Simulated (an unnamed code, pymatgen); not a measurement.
# What cell gives these lines?

A single-phase powder gives the lines below with neutrons of λ = 1.5402 Å. It contains Mo and Cr.

Calculated pattern (pymatgen): kinematic powder neutron diffraction, constant wavelength, bound coherent scattering lengths of natural elements, Lorentz factor 1/(sin² θ cos θ), nuclear scattering alone, no thermal factor. Listed are all lines between 0° and 120°.

```csv
2θ (°),I
22.609,2.0
37.339,43.2
44.093,100.0
46.164,23.2
53.834,0.1
59.118,1.1
67.345,32.8
72.041,62.3
79.616,57.7
84.065,1.4
91.415,23.4
95.828,35.4
97.306,26.4
103.275,0.1
107.848,1.2
115.758,43.9
```

Q: What are the crystal system, the lattice parameters and the possible space groups?

Take 1/d² = (2 sin θ/λ)² for each line. The values are whole multiples N of one number, 0.021598 Å⁻², so the metric is cubic with N = h² + k² + l².

```
 2θ (°)  1/d² (Å⁻²)   N       hkl  a = d√N (Å)
 22.609     0.06479   3       111       6.8046
 37.339     0.17278   8       220       6.8045
 44.093     0.23757  11       311       6.8045
 46.164     0.25917  12       222       6.8045
 53.834     0.34556  16       400       6.8045
 59.118     0.41036  19       331       6.8045
 67.345     0.51835  24       422       6.8045
 72.041     0.58314  27  511, 333       6.8045
 79.616     0.69113  32       440       6.8045
 84.065     0.75592  35       531       6.8045
 91.415     0.86391  40       620       6.8045
 95.828     0.92870  43       533       6.8045
 97.306     0.95031  44       622       6.8045
103.275     1.03669  48       444       6.8045
107.848     1.10150  51  711, 551       6.8045
115.758     1.20948  56       642       6.8045
```

Cell: a = 6.8045 Å; volume 315.1 Å³.

All indices obey h, k, l all odd or all even, so the lattice is face-centred (F). Further conditions: 0kl: k+l=4n (conditions on zones mark glide planes, those on rows screw axes). Absences alone leave Fd-3 and Fd-3m; intensities must choose among them.

The lines alone don't give the cell's content. In the model, 8 formula units of Cr2Mo fill the cell, 13.1 Å³ a site, density 8.43 g/cm³.

The structure behind the pattern is Cr₂Mo in Fd-3m (no. 227, origin choice 1):

```csv
site,atom,x,y,z
8a,Mo,1/2,0,1/2
16d,Cr,1/8,7/8,3/8
```

The structure is made up (other elements in a known structure type) and was relaxed with DFT (PBE) in that symmetry; it need not be stable.

Wall times of the underlying runs (Cr2Mo), all on 4 threads of Arm Neoverse V1, shared host:

| program | run | level | atoms | k-mesh | cutoff | wall time |
| --- | --- | --- | --- | --- | --- | --- |
| pymatgen | neutron powder pattern | – | – | – | – | 1.4 s |
| unnamed code | cell relaxation | PBE, spin-polarised | 6 | 7×7×7 | 420 eV | 19 s |

[Logs are printed without paths, hosts, clocks, repeated set-up lines and the standing remarks that a program may print on its own settings, such as how far it seeks lower states.]

[A formula made up here can match a known compound.]
